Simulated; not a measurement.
# Phonon-limited resistivity of AgAu in the L10 ordering, part 2 of 4

Each step names its level of theory.

So far. Step 3 (Relaxation): The largest force is now zero by symmetry and the largest stress component 0.017 GPa. Step 4 (Tight relaxation): The largest force is now zero by symmetry and the largest stress component 0.0023 GPa, small enough for phonons.

The structure was built from a prototype and need not be the compound's stable phase.

### 5. Phonons: q 2×2×1, k 6×6×4

Level of this step: DFT LDA, scalar-relativistic, plane waves, PAW.

Couplings are defined for a stable lattice alone, so phonons come first.

input.yaml

```yaml
crystal:
  lattice:
    - [2.8133483324, 0.0, 0.0]
    - [0.0, 2.8133483324, 0.0]
    - [0.0, 0.0, 4.1031509566]
  atoms:
    - { symbol: Ag, position: [0.0, 0.0, 0.0] }
    - { symbol: Au, position: [0.5, 0.5, 0.5] }
kpoints:
  mp_grid: { grid: [6, 6, 4] }
hamiltonian:
  xc: lda
scf:
  occupations: { method: methfessel_paxton, width: 0.2 }
output:
  eigenvalues: true
phonons:
  method: dfpt
  qmesh: [2, 2, 1]
  temperatures: { t_max: 1000, t_step: 50 }
  qpath:
    path:
      - [[0.0, 0.0, 0.0], [0.0, 0.5, 0.0], [0.5, 0.5, 0.0], [0.0, 0.0, 0.0], [0.0, 0.0, 0.5], [0.0, 0.5, 0.5], [0.5, 0.5, 0.5], [0.0, 0.0, 0.5]]
      - [[0.0, 0.5, 0.0], [0.0, 0.5, 0.5]]
      - [[0.5, 0.5, 0.0], [0.5, 0.5, 0.5]]
    npoints: 10
```

Command:

```console
> dft run input.yaml --threads 4 --pin off --max-ram 8192MiB --backend cpu --events-out ev --progress --plain --runs-dir out
```

Numbers of over 12 decimals in the logs are rounded to 6 here.

What it wrote:

```text
[...]
Crystal: 2 atoms, lattice volume = 32.476 Å³
Basis set: ecut = 420 eV, 665 PW (Γ), exchange–correlation on 40×40×60 points (8 copies of the dense FFT grid, shifted against one another)
Bands: 23, of which v1, the nominal top of the filled ones, is band 19 counted from 1 (18 counted from 0)
Symmetry: 16 space group operations
k-points: 30 of 144
[...]
SCF iter   1: F=—  HF=-20323.190429 eV  |F-HF|=—  |Δ(HF+E_count)|=         —  Δρ=1.17e-2  dr2=3.62e-2  ethr=1.77e-3  ⟨swp⟩=4.2  Hψ=2506  notcnv=0
[...]
SCF iter   8: F=-20323.178943 eV  HF=-20323.178943 eV  |F-HF|=7.28e-12  |Δ(HF+E_count)|=  7.28e-12  S|Δr|=    0.00e0  Δρ=4.44e-8  dr2=2.19e-13  ethr=1.00e-12  ⟨swp⟩=5.5  Hψ=2850  notcnv=0
SCF 1 converged in 8 iterations: F = -20323.178943 eV  dr2 = 2.19e-13
[...]
phonons: the bands overlap, so this run is a metal and interpolates without the dipole-dipole term. If the crystal is really an insulator or semiconductor, its LO-TO splitting is missing
NSCF: frozen V_eff on 30 k-points
WARN: eigensolver did not converge in 3 slots of this pass, the one above among them; of largest residual over every band (k=20): 1 band(s) unlocked (lowest unlocked band 22, counted from 0; max residual 4.68e-2 eV among the unlocked bands, 4.68e-2 eV over every band); of lowest unlocked band (k=11): band 22
[...]
DFPT response loops at q = (0, 0, 0) (fractional): preconditioner auto → Kerker (q_TF=auto, 2.801 Å⁻¹) (partly filled bands, converged f_vac=0.000); β = 1.00, the filter's whole step (`scf.mixing.beta` (0.50) is not read by the response loops under this deck's `scf.mixing.preconditioner`; to damp them name `kerker` or `kerker_dos`, under which they read `scf.mixing.beta`, and type it under 1.00, their step now; both keys bind the ground state too); Broyden in place of MSR1
[...]
SCF converged after 8 iterations
Stability not checked: this state was not tested for a lower state beside it, because cold or Methfessel-Paxton smearing, or corrected tetrahedra, fill the levels in a way that the test cannot read (fill_not_monotonic; see scf.lower_state_search)
Free energy (F): -20323.178943 eV
[...]
Internal energy: -20323.178108 eV  (E = F + TS)
E sigma→0 (E₀):  -20323.178734 eV
Entropy (-TS):   -0.000835 eV (-0.418 meV/atom)
Fermi energy:    19.839696 eV
[...]
--- Band table (eV; the first three rows and the last of 30) ---
  k-point 0: bands = [... 15 lower, 16.3417, 17.4878, 17.6982, 17.6982, 20.6511, 26.0953, 30.6532, 30.6532]
  k-point 1: bands = [... 15 lower, 16.4344, 17.1875, 17.1875, 17.3790, 17.9675, 29.8780, 31.9247, 31.9247]
  k-point 2: bands = [... 15 lower, 15.9171, 16.3636, 16.3636, 16.5550, 17.2425, 34.6204, 34.6204, 34.7421]
  k-point 29: bands = [... 15 lower, 16.4284, 17.2909, 18.3053, 25.2345, 25.5549, 25.5549, 26.6061, 26.6061]
--- Phonons (Γ-DFPT): 4 representative perturbations + reference (Σ response iterations 12) ---
  ASR residual: 8.199e-5 → 0.000e0 eV/Å²; symmetrization residual: 1.713e-5 eV/Å²
  ASR residual per site (eV/Å²): 8.20e-5 6.32e-5
  Γ frequencies (cm⁻¹): 0.00 0.00 0.00 97.44 97.44 174.02
--- Phonons (arbitrary-q DFPT): 3 irreducible q on the 2×2×1 mesh ---
  q = [0.0000, 0.0000, 0.0000] (star 1, of the zone-centre solve; hermiticity 4.41e-6, symmetrization 3.63e-12): -0.00 -0.00 0.00 97.44 97.44 174.02
  q = [0.0000, -0.5000, 0.0000] (star 2, 6 solved perturbations on 48 of 144 k-point pairs; hermiticity 4.66e-10, symmetrization 2.98e-9): 64.90 72.53 84.26 122.33 141.49 168.67
  q = [-0.5000, -0.5000, 0.0000] (star 1, 4 solved perturbations in 156 linear systems a pass and spin channel, the states on 48 of 144 k-point pairs; hermiticity 4.11e-7, symmetrization 4.92e-10): 92.64 111.69 111.69 121.87 177.18 177.18
  sum rule: each row above includes the acoustic sum rule's correction from the zone centre's row sums; it moved no ω² by more than (0.45 cm⁻¹)²
  mesh force constants: q→R imaginary residual 9.88e-42; ASR residual 8.199e-5 → 0.000e0 eV/Å²; symmetrization residual 2.665e-15 eV/Å²
  interpolated dispersion: 93 rows × 6 modes
  density of states and harmonic sums: on the 22×22×15 q-mesh, interpolated from the force constants of a 2×2×1 supercell (no non-analytic term)
  largest difference from the sums on the solved wave vectors: F 1.51e-1 eV, S 2.16e-4 and C_V 6.46e-5 eV/K
  zero-point energy: 0.041097 eV/cell   skipped modes (ω ≤ 0): 3   left out of the sums: 6.89e-5 of the cell's modes: C_V's classical limit lies that fraction below 3 k_B per atom; for a crystal, a wire or a layer, F and S can be off by more, and a phonons.interpolated_qmesh denser along its periods is the remedy for the sampling
```

It took 8.2 s on 4 threads of Intel Xeon Platinum 8375C at 2.90GHz (Ice Lake), shared host; peak memory 0.55 GiB; 29 s of CPU time.

This step gave:

| Quantity | Value |
| --- | --- |
| zero point energy | 0.04110 eV/cell |
| share of imaginary modes in the plain interpolation between solved wavevectors | 0 |
| highest frequency, solved or plainly interpolated | 177.2 cm⁻¹ |
| Debye temperature (second moment) | 215 K |

Solved on the 2×2×1 mesh alone; all other wavevectors are interpolated, and an axis with one point has no dispersion of its own. The phonon branches at the labelled points (cm⁻¹):

| point | branch 1 | branch 2 | branch 3 | branch 4 | branch 5 | branch 6 |
| --- | --- | --- | --- | --- | --- | --- |
| Γ | 0 | 0 | 0 | 97 | 97 | 174 |
| halfway | 37 | 45 | 90 | 101 | 137 | 155 |
| X | 65 | 72 | 84 | 122 | 142 | 169 |
| halfway | 89 | 95 | 105 | 122 | 153 | 171 |
| M | 93 | 112 | 112 | 122 | 177 | 177 |
| halfway | 64 | 83 | 103 | 131 | 143 | 145 |
| Γ | 0 | 0 | 0 | 97 | 97 | 174 |
| halfway | 35 | 35 | 63 | 91 | 91 | 162 |
| Z | 58 | 58 | 78 | 78 | 104 | 140 |
| halfway | 62 | 76 | 94 | 108 | 131 | 132 |
| R | 65 | 72 | 84 | 122 | 142 | 169 |
| halfway | 89 | 105 | 122 | 125 | 137 | 165 |
| A | 93 | 122 | 133 | 133 | 162 | 162 |
| halfway | 92 | 106 | 106 | 127 | 128 | 128 |
| Z | 58 | 58 | 78 | 78 | 104 | 140 |
| jump to X | 65 | 72 | 84 | 122 | 142 | 169 |
| halfway | 65 | 72 | 84 | 122 | 142 | 169 |
| R | 65 | 72 | 84 | 122 | 142 | 169 |
| jump to M | 93 | 112 | 112 | 122 | 177 | 177 |
| halfway | 93 | 121 | 121 | 122 | 171 | 171 |
| A | 93 | 122 | 133 | 133 | 162 | 162 |

The phonon branches as a text plot (rows in cm⁻¹):

```
    174 |**       ******     ***                             **
    166 |     **** *   **   *           ******           ****  **
    159 |  * *          ** *    *             ****
    151 |   *     *              *     *     *    *
    144 |   *  ***       **       *   *  **              ****
    137 |    **          *         ***  *  ****      ****
    129 |  * *          * *           **      **** **          **
    122 |     **********   *          * ***********      ********
    114 |   *      *****             *     *        *        **
    107 | *       *** **** **       *       *      *    *
    100 |**             * * ****  ****               ***
     92 |  *     ******* *      *    **    * ******** *      ****
     85 |  *** ****     * *      * **  ******        * * ****
     78 |     *  *       * *      *****  **             *
     70 |      **                      ***            *  ****
     63 |    ***          *     *  ******              * ****
     55 |   *              **     **                    *
     48 | *  *                   *
     41 |   *              **
     33 |  *                    *
     26 |*                  ** *
     18 | *                  *
     11 |*                   * *
      4 |                     *
         Γ     X     M        Γ   Z      R     A       Z|X R|M  A
```

Lowest modes at the softest wavevector of the mesh. Modes at q = (0.500, 0.000, 0.000), with each element's share of the kinetic energy:

| mode | frequency (cm⁻¹) | Ag % | Au % |
| --- | --- | --- | --- |
| 1 | 64.9 | 0 | 100 |
| 2 | 72.5 | 100 | 0 |
| 3 | 84.3 | 0 | 100 |
| 4 | 122.3 | 100 | 0 |
| 5 | 141.5 | 0 | 100 |
| 6 | 168.7 | 100 | 0 |

Displacements in mode 1 (64.9 cm⁻¹), the largest set to 1, in the home cell:
```
Ag1 0.00 0.00 0.00
Au2 0.00 1.00 0.00
```

Displacements in mode 6 (168.7 cm⁻¹), the largest set to 1, in the home cell:
```
Ag1 1.00 0.00 0.00
Au2 0.00 0.00 0.00
```

Among the solved wavevectors the lowest mode, translations apart, is 64.9 cm⁻¹, so these are real on this k mesh.

### 6. Electron–phonon run: q 2×2×1, k 6×6×4, scattering 8×8×8

A first run on coarse meshes.

Edit input.yaml of step 5 so:

```diff
@@ -26 +26,5 @@
     npoints: 10
+  electrical_resistivity:
+    mesh: [8, 8, 8]
+    temperatures: [20.0, 50.0, 77.0, 100.0, 150.0, 200.0, 300.0, 400.0, 600.0, 800.0]
+  electron_occupations: "off"
```

What it wrote:

```text
[...]
Crystal: 2 atoms, lattice volume = 32.476 Å³
Basis set: ecut = 420 eV, 665 PW (Γ), exchange–correlation on 40×40×60 points (8 copies of the dense FFT grid, shifted against one another)
Bands: 23, of which v1, the nominal top of the filled ones, is band 19 counted from 1 (18 counted from 0)
Symmetry: 16 space group operations
k-points: 30 of 144
[...]
SCF iter   1: F=—  HF=-20323.190429 eV  |F-HF|=—  |Δ(HF+E_count)|=         —  Δρ=1.17e-2  dr2=3.62e-2  ethr=1.77e-3  ⟨swp⟩=4.2  Hψ=2506  notcnv=0
[...]
SCF iter   8: F=-20323.178943 eV  HF=-20323.178943 eV  |F-HF|=7.28e-12  |Δ(HF+E_count)|=  7.28e-12  S|Δr|=    0.00e0  Δρ=4.44e-8  dr2=2.19e-13  ethr=1.00e-12  ⟨swp⟩=5.5  Hψ=2850  notcnv=0
SCF 1 converged in 8 iterations: F = -20323.178943 eV  dr2 = 2.19e-13
[...]
SCF iter   1: F=—  HF=-20323.190429 eV  |F-HF|=—  |Δ(HF+E_count)|=         —  Δρ=1.17e-2  dr2=3.62e-2  ethr=1.77e-3  ⟨swp⟩=4.2  Hψ=2506  notcnv=0
[...]
SCF iter   8: F=-20323.178943 eV  HF=-20323.178943 eV  |F-HF|=3.64e-12  |Δ(HF+E_count)|=  7.28e-12  S|Δr|=    0.00e0  Δρ=4.44e-8  dr2=2.26e-13  ethr=1.00e-12  ⟨swp⟩=2.6  Hψ=1418  notcnv=0
SCF 2 converged in 8 iterations: F = -20323.178943 eV  dr2 = 2.26e-13
[...]
SCF converged after 8 iterations
[...]
Free energy (F): -20323.178943 eV
[...]
Internal energy: -20323.178108 eV  (E = F + TS)
E sigma→0 (E₀):  -20323.178734 eV
Entropy (-TS):   -0.000835 eV (-0.418 meV/atom)
Fermi energy:    19.839696 eV
[...]
--- Band table (eV; the first three rows and the last of 30) ---
  k-point 0: bands = [... 15 lower, 16.3417, 17.4878, 17.6982, 17.6982, 20.6511, 26.0953, 30.6532, 30.6532]
  k-point 1: bands = [... 15 lower, 16.4344, 17.1875, 17.1875, 17.3790, 17.9675, 29.8780, 31.9247, 31.9247]
  k-point 2: bands = [... 15 lower, 15.9171, 16.3636, 16.3636, 16.5550, 17.2425, 34.6204, 34.6204, 34.7421]
  k-point 29: bands = [... 15 lower, 16.4284, 17.2909, 18.3053, 25.2345, 25.5549, 25.5549, 26.6061, 26.6061]
[...]
ASR residual: 3.428e-5 → 0.000e0 eV/Å²; symmetrization residual: 7.734e-8 eV/Å²
  ASR residual per site (eV/Å²): 1.13e-5 3.43e-5
  Γ frequencies (cm⁻¹): 0.00 0.00 0.00 97.44 97.44 174.02
--- Phonons (arbitrary-q DFPT): 3 irreducible q on the 2×2×1 mesh ---
[...]
interpolated dispersion: 93 rows × 6 modes
[...]
--- Electrical resistivity: potentials and phonons of a 2×2×1 supercell ---
  scattering by harmonic phonons alone, with no dipole-dipole term; scattering by other electrons, impurities, surfaces and spin disorder is left out, and so is spin–orbit coupling
  the resistivity is that of a variational response, whose dependence on the energy is improved iteratively
  at the Fermi level of each mesh (of a tensor a third of its trace):
           mesh   spin    states/(eV spin)  plasma energy (eV)         λ      λ_tr    ħω_log (meV)
          8×8×8                     0.3157              7.0030    0.1571    0.1671          11.413
          4×4×4                     0.2891              5.7410    0.1458    0.1628          11.338
  resistivity on the deck's mesh, µΩ·cm:
     T (K)       trace/3  mesh converged            xx            yy            zz    lowest order   relaxation time
     20.00     1.2558e-2              no     1.3590e-2     1.3590e-2     1.0494e-2       2.2787e-2         1.8057e-2
     50.00     3.2998e-1              no     3.6125e-1     3.6125e-1     2.6744e-1       4.1975e-1         3.5043e-1
     77.00     7.9737e-1              no     8.8440e-1     8.8440e-1     6.2332e-1       9.3361e-1         8.1457e-1
    100.00      1.1939e0              no      1.3306e0      1.3306e0     9.2058e-1        1.3676e0          1.2077e0
    150.00      2.0188e0              no      2.2570e0      2.2570e0      1.5425e0        2.2565e0          2.0288e0
    200.00      2.7965e0              no      3.1313e0      3.1313e0      2.1268e0        3.0881e0          2.8046e0
    300.00      4.2563e0              no      4.7781e0      4.7781e0      3.2127e0        4.6485e0          4.2632e0
    400.00      5.6472e0              no      6.3557e0      6.3557e0      4.2303e0        6.1276e0          5.6544e0
    600.00      8.3143e0              no      9.3949e0      9.3949e0      6.1530e0        8.9543e0          8.3231e0
    800.00      1.0865e1              no      1.2323e1      1.2323e1      7.9488e0        1.1679e1          1.0877e1
  mean free path at 20 K (of a tensor a third of its trace): 12466 nm by what each carries, 9423 by the Fermi surface alone
  Hall coefficient in a weak field at 20 K (a third of the trace): -1.052e-10 m³/C (how far it moves between the two finest meshes is not known); by each state's relaxation time: -1.070e-10 m³/C; by a constant relaxation time: -7.247e-11 m³/C
[...]
the resistivity times a path that all electrons share, by the Fermi surface of the deck's mesh alone (a third of the trace): 1.182e-15 Ω·m²
  not converged in the mesh (λ; λ_tr; the resistivity at 20 K by 70.48 %; the resistivity at 50 K by 76.04 %; the resistivity at 77 K by 77.44 %; the resistivity at 100 K by 78.41 %; the resistivity at 150 K by 79.37 %; the resistivity at 200 K by 80.99 %; the resistivity at 300 K by 83.95 %; the resistivity at 400 K by 86.52 %; the resistivity at 600 K by 90.23 %; the resistivity at 800 K by 92.46 %): between neighb [...]
  vibrations of 4 cells: unjudged by the run; compare a larger repeat
  the changes of the potential over all sites missed a rigid shift's by 0.00 % (the site terms' by 0.14 %)
  between the force constants' wavevectors the phonons are obtained by Fourier interpolation alone: phonons.electron_occupations is off
```

Elapsed: 24 s, on 4 threads; peak memory 0.68 GiB.

Numbers from this step:

| Property | Result |
| --- | --- |
| resistivity at 300 K | 4.256 μΩ cm, mean of the axes |
| coupling constant λ | 0.1571 |
| density of states at the Fermi level | 0.3157 states/eV a spin and cell |
| log mean phonon energy ħω_log | 11.41 meV |
| transport coupling constant λ_tr | 0.162, 0.162, 0.1773 (xx, yy, zz) |
| Drude plasma energy | 6.323, 6.323, 8.196 eV (xx, yy, zz) |
| resistivity times mean free path | 12.69, 12.69, 10.06 × 10⁻¹⁶ Ω m² (xx, yy, zz) |
| second-moment phonon energy ħω₂ | 12.77 meV, from the broadened α²F curve |
| coupling λ by branch | 0.043, 0.0349, 0.03, 0.0205, 0.0165, 0.0122 (branches by rank of frequency) |

The Eliashberg function α²F has structure finer than the step of the table below, so its rows give means over 0.5 meV, whole bins alone (the curve runs from 0.086 to 21.9 meV). Peaks (meV: height): α²F 11.24: 0.256, 15.19: 0.139; α²F tr 11.07: 0.234, 15.19: 0.220, 20.34: 0.0623.

Table of Eliashberg function α²F by phonon energy; means over each step:

| phonon energy (meV) | α²F | α²F tr |
| --- | --- | --- |
| 1.0 | 1.3e-5 | 0 |
| 1.5 | 1.4e-4 | 1.2e-5 |
| 2.0 | 3.7e-4 | 1.1e-4 |
| 2.5 | 0.00106 | 3.1e-4 |
| 3.0 | 0.00196 | 6.7e-4 |
| 3.5 | 0.00280 | 0.00118 |
| 4.0 | 0.00377 | 0.00179 |
| 4.5 | 0.00482 | 0.00261 |
| 5.0 | 0.00588 | 0.00358 |
| 5.5 | 0.00730 | 0.00505 |
| 6.0 | 0.00926 | 0.00726 |
| 6.5 | 0.0122 | 0.0103 |
| 7.0 | 0.0166 | 0.0147 |
| 7.5 | 0.0221 | 0.0210 |
| 8.0 | 0.0286 | 0.0294 |
| 8.5 | 0.0343 | 0.0375 |
| 9.0 | 0.0485 | 0.0543 |
| 9.5 | 0.0717 | 0.0765 |
| 10.0 | 0.0938 | 0.0953 |
| 10.5 | 0.137 | 0.137 |
| 11.0 | 0.210 | 0.204 |
| 11.5 | 0.129 | 0.124 |
| 12.0 | 0.0603 | 0.0631 |
| 12.5 | 0.0617 | 0.0676 |
| 13.0 | 0.0602 | 0.0710 |
| 13.5 | 0.0613 | 0.0799 |
| 14.0 | 0.0557 | 0.0722 |
| 14.5 | 0.0473 | 0.0575 |
| 15.0 | 0.0750 | 0.104 |
| 15.5 | 0.125 | 0.172 |
| 16.0 | 0.0701 | 0.0874 |
| 16.5 | 0.0676 | 0.0790 |
| 17.0 | 0.0604 | 0.0734 |
| 17.5 | 0.0395 | 0.0475 |
| 18.0 | 0.0291 | 0.0306 |
| 18.5 | 0.0308 | 0.0312 |
| 19.0 | 0.0391 | 0.0389 |
| 19.5 | 0.0491 | 0.0491 |
| 20.0 | 0.0560 | 0.0587 |
| 20.5 | 0.0531 | 0.0587 |
| 21.0 | 0.0264 | 0.0297 |
| 21.5 | 0.00532 | 0.00679 |

Some states were left unconverged by the eigensolver. By its own test the run is not converged in the mesh. λ = 0.157 and 4.26 μΩ cm at 300 K. The run's own test puts 84 % between its two finest meshes on the component of the resistivity at 300 K that moves most, so it is not converged.

### 7. Resistivity: q 2×2×2, k 8×8×6, scattering 12×12×8

The next rung changes the q mesh, which sets the reach of the force constants and couplings; the k mesh of the density and its response; the scattering mesh, which samples the Fermi surface.

input.yaml, the sections that differ from step 6:

```yaml
kpoints:
  mp_grid: { grid: [8, 8, 6] }
phonons:
  method: dfpt
  qmesh: [2, 2, 2]
  temperatures: { t_max: 1000, t_step: 50 }
  qpath:
    path:
      - [[0.0, 0.0, 0.0], [0.0, 0.5, 0.0], [0.5, 0.5, 0.0], [0.0, 0.0, 0.0], [0.0, 0.0, 0.5], [0.0, 0.5, 0.5], [0.5, 0.5, 0.5], [0.0, 0.0, 0.5]]
      - [[0.0, 0.5, 0.0], [0.0, 0.5, 0.5]]
      - [[0.5, 0.5, 0.0], [0.5, 0.5, 0.5]]
    npoints: 10
  electrical_resistivity:
    mesh: [12, 12, 8]
    temperatures: [20.0, 50.0, 77.0, 100.0, 150.0, 200.0, 300.0, 400.0, 600.0, 800.0]
# crystal, hamiltonian, scf, output: as in step 6
```

What it wrote:

```text
[...]
Crystal: 2 atoms, lattice volume = 32.476 Å³
Basis set: ecut = 420 eV, 665 PW (Γ), exchange–correlation on 40×40×60 points (8 copies of the dense FFT grid, shifted against one another)
Bands: 23, of which v1, the nominal top of the filled ones, is band 19 counted from 1 (18 counted from 0)
Symmetry: 16 space group operations
k-points: 60 of 384
[...]
400.00      4.5620e0              no      4.9188e0      4.9188e0      3.8483e0        4.8514e0          4.5890e0
    600.00      6.7570e0              no      7.3096e0      7.3096e0      5.6519e0        7.1742e0          6.7985e0
    800.00      8.8921e0              no      9.6384e0      9.6384e0      7.3996e0        9.4326e0          8.9494e0
[...]
vibrations of 8 cells: unjudged by the run; compare a larger repeat
[...]
[key lines of the parts left out:]
SCF converged after 10 iterations
Free energy (F): -20323.205400 eV
Fermi energy:    19.951875 eV
```

Elapsed: 59 s, on 4 threads; peak memory 0.71 GiB.

Numbers from this step:

```yaml
zero_point_energy: 0.04103 eV/cell
highest_frequency_solved_or_plainly_interpolated: 183.4 cm⁻¹
debye_temperature_second_moment: 217 K
resistivity_at_300_k: 3.43 μΩ cm, mean of the axes
coupling_constant_lambda: 0.1573
density_of_states_at_the_fermi_level: 0.3051 states/eV a spin and cell
log_mean_phonon_energy_omega_log: 10.81 meV
transport_coupling_constant_lambda_tr: 0.1589, 0.1589, 0.1858 (xx, yy, zz)
drude_plasma_energy: 6.874, 6.874, 8.269 eV (xx, yy, zz)
resistivity_times_mean_free_path: 12.32, 12.32, 9.863 × 10⁻¹⁶ Ω m² (xx, yy, zz)
second_moment_phonon_energy_omega: 12.6 meV, from the broadened α²F curve
coupling_lambda_by_branch: 0.0463, 0.0301, 0.0296, 0.0231, 0.0151, 0.013 (branches by rank of frequency)
```

Phonon-limited, linearised Boltzmann equation on a 12x12x8 mesh. The resistivity by temperature; values in μΩ cm:

| temperature (K) | along x | along z |
| --- | --- | --- |
| 20 | 0.0153 | 0.0150 |
| 50 | 0.296 | 0.260 |
| 77 | 0.699 | 0.585 |
| 100 | 1.04 | 0.859 |
| 150 | 1.75 | 1.42 |
| 200 | 2.42 | 1.94 |
| 300 | 3.69 | 2.91 |
| 400 | 4.92 | 3.85 |
| 600 | 7.31 | 5.65 |
| 800 | 9.64 | 7.4 |

Some states were left unconverged by the eigensolver. By its own test the run is not converged in the mesh. λ = 0.157 and 3.43 μΩ cm at 300 K, against 0.157 and 4.26 in the run with q 2×2×1, k 6×6×4, scattering 8×8×8 (+0.1 % and -19.4 %). The run's own test puts 72 % between its two finest meshes on the component of the resistivity at 300 K that moves most, more than that change. By the run's own test λ moves by 9 % between its two finest scattering meshes.

[end of part 2 of 4]

[Logs are printed without paths, hosts, clocks, repeated set-up lines and the standing remarks that a program may print on its own settings, such as how far it seeks lower states.]

[Hosts, paths, dates, database ids (printed as entryN), source tags and the programs' standing remarks are cut or masked in the printed files.]
